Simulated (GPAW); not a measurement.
**free-standing triangular Fe monolayer, spacing 2.52 A: anisotropy with GPAW**

Aim: the anisotropy of free-standing triangular Fe monolayer, spacing 2.52 A from the Kohn–Sham states of one collinear run.

Program: GPAW 26.7.0. Level of theory: PBE; plane waves with GPAW's PAW setups, scalar-relativistic. Results are calculated unless marked as measured.

## 1. Set-up

The cell holds 1 atom: 1 Fe. Cell: a = 2.520 Å, b = 2.520 Å, c = 14.000 Å, α = 90.0°, β = 90.0°, γ = 120.0°. model lattice. Vacuum lies along c.

## 2. Ground-state run

All later steps read the density of this run.

The input, order1.py:

```python
import json
import numpy as np
from ase import Atoms
from ase.parallel import paropen, parprint
from gpaw import GPAW

atoms = Atoms(['Fe'],
    cell=[[2.52, 0.0, 0.0],
         [-1.26, 2.182384, 0.0],
         [0.0, 0.0, 14.0]],
    scaled_positions=[[0.0, 0.0, 0.5]],
    pbc=True,
    magmoms=[2.8])
atoms.calc = GPAW(mode={'name': 'pw', 'ecut': 440.0},
    xc='PBE',
    kpts={'size': (12, 12, 1), 'gamma': True},
    occupations={'name': 'fermi-dirac', 'width': 0.05},
    convergence={'density': 1e-05, 'energy': 1e-05},
    maxiter=200,
    symmetry={'tolerance': 1e-4},
    txt='order1.txt')
e = atoms.get_potential_energy(force_consistent=True)
res = {'free_energy': e, 'energy_sigma0': atoms.get_potential_energy(), 'fermi_energy': atoms.calc.get_fermi_level()}
res['moments'] = atoms.get_magnetic_moments().tolist()
res['total'] = atoms.get_magnetic_moment()
parprint('site moments (muB):', np.round(res['moments'], 3))
parprint(f"total moment: {res['total']:.3f} muB")
parprint(f'free energy: {e:.6f} eV')
atoms.calc.write('order1.gpw')
with paropen('results.json', 'w') as f:
    json.dump(res, f)
```

Started as:

```bash
> OMP_NUM_THREADS=1 python3 order1.py > order1.log
```

Numbers of over 12 decimals in the logs are rounded to 6 here.

What it wrote:

```text
site moments (muB): [2.75]
total moment: 2.851 muB
free energy: -7.406719 eV

--- order1.txt ---
Input parameters:
  mode=PW(ecut=440.0),
  convergence={'density': 1e-05, 'energy': 1e-05},
  kpts=MonkhorstPack(size=(12, 12, 1), gamma=True),
  maxiter=200,
  occupations=Occupations(name='fermi-dirac', width=0.05),
  symmetry=Symmetry(tolerance=0.0001),
  xc=XC(name='PBE')

Diagonalizing LCAO Hamiltonian
Converting LCAO to pw mode

       Fe

Atoms  # Å, Bohr magnetons
|   | symbol |        x |        y |        z |    initial magnetic moments |
|---|--------|----------|----------|----------|-----------------------------|
| 0 |     Fe | 0.000000 | 0.000000 | 7.000000 | ( 0.0000,  0.0000,  2.8000) |

Unit cell  # Å
| periodic |         x |        y |         z |   lengths |     angles |
|----------|-----------|----------|-----------|-----------|------------|
|      yes |  2.520000 | 0.000000 |  0.000000 |  2.520000 |  90.000000 |
|      yes | -1.260000 | 2.182384 |  0.000000 |  2.520000 |  90.000000 |
|      yes |  0.000000 | 0.000000 | 14.000000 | 14.000000 | 120.000000 |

Number of symmetries: 24

BZ-sampling:
  Number of BZ points: 144
  Number of IBZ points: 19

  Monkhorst-Pack size: [12, 12, 1]
  Monkhorst-Pack shift: [0.041667, 0.041667, 0.0]

Plane wave coefficients: 1661
Cutoff: 440.000000 eV

Spin-components: 2 (collinear spins)
Bands:           9
Projectors:      6
Spin-degeneracy: 1
Datatype:        complex128

Parallelization:
  kpt:    1
  domain: 1
  band:   1

Density:
  Valence electrons: 8.0
  Components: 2
  Grid points: [14 14 70]
  Charge: 0.0  # |e|

Potential:
  Grid points: [14 14 70]

[... setups left out ...]
Reference energy: -34619.454600  # eV

eigensolver:
  PPCG
  Converge bands: occupied
  niter=2

density mixing:
  MSR1-Mixer
  Pratt-step length: 0.05
  Maximum mixing coefficient: 0.75
  Old densities: 10
  SVD Regularization: 0.005
  Good broyden scale: 1.0
  Trust region scale: 1.0
  Backstep threshold: 4.0
  History deletion threshold: 6.0
  Fourier metric: weight=20.0, sigma=0.015

occupation numbers:
  Fermi-Dirac:
    width: 0.0500  # eV

poisson solver:
  ecut: 3520.000000  # eV

xc functional:
  name: PBE with 2 nearest neighbor stencil

convergence criteria:
- Maximum integral of absolute [dens]ity change: 1e-05 electrons / valence electron
- Maximum [total energy] change in last 3 cyles: 1e-05 eV / valence electron
- Maximum integral of absolute [eigenst]ate change: 4e-08 eV^2 / valence electron
maximum number of iterations: 200

SCF iterations
|iter     |      energy | eigst |  dens |  magmom |
|---------|-------------|-------|-------|---------|
|iter:   1|       0s |   -7.652812 | +0.28 |       |  +2.8049|
|iter:   2|       1s |   -7.562568 | -1.52 | -0.75 |  +2.8071|
|iter:   3|       1s |   -7.371028 | -1.33 | -0.80 |  +2.8246|
|iter:   4|       2s |   -7.386427 | -2.00 | -1.20 |  +2.8369|
|iter:   5|       2s |   -7.396399 | -2.67 | -1.53 |  +2.8439|
|iter:   6|       3s |   -7.401294 | -2.55 | -1.80 |  +2.8556|
|iter:   7|       3s |   -7.401404 | -3.71 | -2.44 |  +2.8519|
|iter:   8|       4s |   -7.401448 | -4.20 | -2.53 |  +2.8518|
|iter:   9|       4s |   -7.401432c| -5.11 | -3.03 |  +2.8509|
|iter:  10|       5s |   -7.401433c| -5.91 | -3.53 |  +2.8507|
|iter:  11|       5s |   -7.401432c| -6.56 | -4.08 |  +2.8506|
|iter:  12|       5s |   -7.401432c| -7.27 | -4.60 |  +2.8506|
|iter:  13|       6s |   -7.401432c| -7.73c| -5.22c|  +2.8506|

Converged in 13 steps
Energy contributions relative to reference atoms: (reference = -34619.454600)

Energy contributions:
  Kinetic:           8.442341
  Coulomb:          -7.099704
  Zero:              0.122152
  External:          0.000000
  Xc:               -8.860934
  Entropy:          -0.010574
  Spinorbit:         0.000000
  ----------------------------
  Free energy:      -7.406719
  Extrapolated:     -7.401432

dipole moment: (-3.066377, -5.311122, -0.000069)  # |e|*Ang

Total magnetic moment: (0.000000, 0.000000, 2.850598)

Local magnetic moments
|        x |        y |        z |
|----------|----------|----------|
| 0.000000 | 0.000000 | 2.750128 |  # Fe   0

Fermi level: -2.260
Eigenvalues  # (at kpt = [-0.000, -0.000, 0.000])
| band index |      eig [eV] | occ [0-1] |      eig [eV] | occ [0-1] |
|------------|---------------|-----------|---------------|-----------|
|          0 |        -8.201 |     1.000 |        -7.596 |     1.000 |
|          1 |        -5.198 |     1.000 |        -2.523 |     0.995 |
|          2 |        -4.419 |     1.000 |        -1.939 |     0.002 |
|          3 |        -4.419 |     1.000 |        -1.938 |     0.002 |
|          4 |        -3.408 |     1.000 |        -1.938 |     0.002 |
|          5 |        -3.408 |     1.000 |        -0.547 |     0.000 |
|          6 |        -2.227 |     0.339 |        -0.547 |     0.000 |
|          7 |         1.837 |     0.000 |         1.883 |     0.000 |
|          8 |         2.870 |     0.000 |         2.784 |     0.000 |

No gap
No difference between direct/indirect transitions
```

It took 7.8 s on 1 MPI rank of Intel Xeon 6975P-C (Granite Rapids), shared host; peak memory 0.16 GiB.

This step gave:

```
magnetization  : 2.851 μB
final state    : ferromagnetic
largest moment : 2.750 μB
```

After 13 cycles the largest moment stands at 2.75 μB.

## 3. States for the response

The steps that follow sum over empty states, which the ground-state run does not converge; 11 states a spin are converged here at the frozen density and written with their wave functions.

It starts from the saved density of the lowest of the states tried.

The input, nscf.py:

```python
from gpaw import GPAW

calc = GPAW('order1.gpw').fixed_density(
    kpts={'size': (16, 16, 1), 'gamma': True},
    nbands=15,
    convergence={'bands': 11, 'eigenstates': 1e-9},
    eigensolver='ppcg',
    parallel={'domain': 1},
    txt='nscf.txt')
calc.write('nscf.gpw', mode='all')
```

Started as:

```bash
> OMP_NUM_THREADS=1 python3 nscf.py > nscf.log
```

What it wrote:

```text
Input parameters:
  mode=PW(ecut=440.0),
  convergence={'bands': 11, 'eigenstates': 1e-09},
  eigensolver=PPCG(niter=2, min_niter=1, max_buffer_mem=209715200, blocksize=None, rr_modulo=5, include_cg=True, promote_inner_dtype=False, tolerances=None),
  gpts=array([14, 14, 70]),
  kpts=MonkhorstPack(size=(16, 16, 1), gamma=True),
  maxiter=200,
  nbands=15,
  occupations=Occupations(name='fermi-dirac', width=0.05),
  parallel={'domain': 1},
  symmetry=Symmetry(tolerance=0.0001),
  xc=XC(name='PBE')
```

Wall time 16 s (1 MPI rank); peak memory 0.19 GiB.

## 4. Energy against the direction of the moments

Spin–orbit coupling is added in the basis of the saved states for each direction of the moments. The change in the band energy is the anisotropy energy, with no new self-consistent run.

The input, anisotropy.py:

```python
import json
import numpy as np
from ase.parallel import paropen, parprint
from gpaw import GPAW
from gpaw.spinorbit import soc_eigenstates

calc = GPAW('nscf.gpw')
angles = [[0.0, 0.0], [90.0, 0.0], [90.0, 90.0], [15.0, 0.0], [30.0, 0.0], [45.0, 0.0], [60.0, 0.0], [75.0, 0.0]]  # theta, phi in degrees
res = {'rows': []}
for scale in [1.0]:
    e0 = None
    for theta, phi in angles:
        soc = soc_eigenstates(calc, n2=11, scale=scale, theta=theta, phi=phi)
        e = soc.calculate_band_energy()
        e0 = e if e0 is None else e0
        orbital = soc.get_orbital_magnetic_moments()
        res['rows'].append([scale, theta, phi, 1000 * (e - e0), orbital.tolist()])
        parprint(f'scale {scale} theta {theta:6.1f} phi {phi:6.1f}  dE = {1000 * (e - e0):9.4f} meV  |L| =', np.round(np.linalg.norm(orbital, axis=1), 4))
with paropen('results.json', 'w') as f:
    json.dump(res, f)
```

Started as:

```bash
> OMP_NUM_THREADS=1 python3 anisotropy.py > anisotropy.log
```

What it wrote:

```text
scale 1.0 theta    0.0 phi    0.0  dE =    0.0000 meV  |L| = [0.0809]
scale 1.0 theta   90.0 phi    0.0  dE =    0.1528 meV  |L| = [0.0755]
scale 1.0 theta   90.0 phi   90.0  dE =    0.1528 meV  |L| = [0.0755]
scale 1.0 theta   15.0 phi    0.0  dE =    0.0098 meV  |L| = [0.0806]
scale 1.0 theta   30.0 phi    0.0  dE =    0.0370 meV  |L| = [0.0796]
scale 1.0 theta   45.0 phi    0.0  dE =    0.0748 meV  |L| = [0.0782]
scale 1.0 theta   60.0 phi    0.0  dE =    0.1134 meV  |L| = [0.0769]
scale 1.0 theta   75.0 phi    0.0  dE =    0.1422 meV  |L| = [0.0759]
```

Elapsed: 2.9 s, on 1 MPI rank; peak memory 0.15 GiB.

Directions, in the order of the table: the normal; the first cell vector; the in-plane normal to it; 0.17 of the way from the normal to the first cell vector; 0.33 of the way from the normal to the first cell vector; 0.50 of the way from the normal to the first cell vector; 0.67 of the way from the normal to the first cell vector; 0.83 of the way from the normal to the first cell vector.

Theta from the Cartesian z axis, phi from x; spin up lies along the direction. Anisotropy, by row:

```tsv
spin-orbit scale	theta (degrees)	phi (degrees)	band energy less the first direction's (meV a cell)	orbital moment of atom 1 along the direction (μB)	sum of orbital moments along the direction (μB a cell)
1	0	0	0	0.08093	0.08093
1	90	0	0.1528	0.07554	0.07554
1	90	90	0.1528	0.07554	0.07554
1	15	0	0.009836	0.08055	0.08055
1	30	0	0.03701	0.07952	0.07952
1	45	0	0.07484	0.07816	0.07816
1	60	0	0.1134	0.07683	0.07683
1	75	0	0.1422	0.07588	0.07588
```

## 5. What came out

| Item | Value |
| --- | --- |
| state | ferromagnetic |
| largest site moment | 2.75 μB |
| spread of the directions' energies | 0.153 meV a cell |
| easiest direction tried | the normal |

About the ferromagnetic state the directions differ by 0.153 meV a cell, with the normal easiest. The anisotropy comes from the force theorem at a frozen potential; it needs a check on a finer mesh, and shape anisotropy is not in it.

[Logs and program files are shortened in this print: banners, set-up blocks, solver, clock and traceback lines can be left out without a mark of their own.]

[Logs are printed without paths, hosts, clocks, repeated set-up lines and the standing remarks that a program may print on its own settings, such as how far it seeks lower states.]

[Hosts, paths, dates, database ids (printed as entryN), source tags and the programs' standing remarks are cut or masked in the printed files.]

[Where a cell is said to come from a database of computed structures, the database is the Materials Project.]
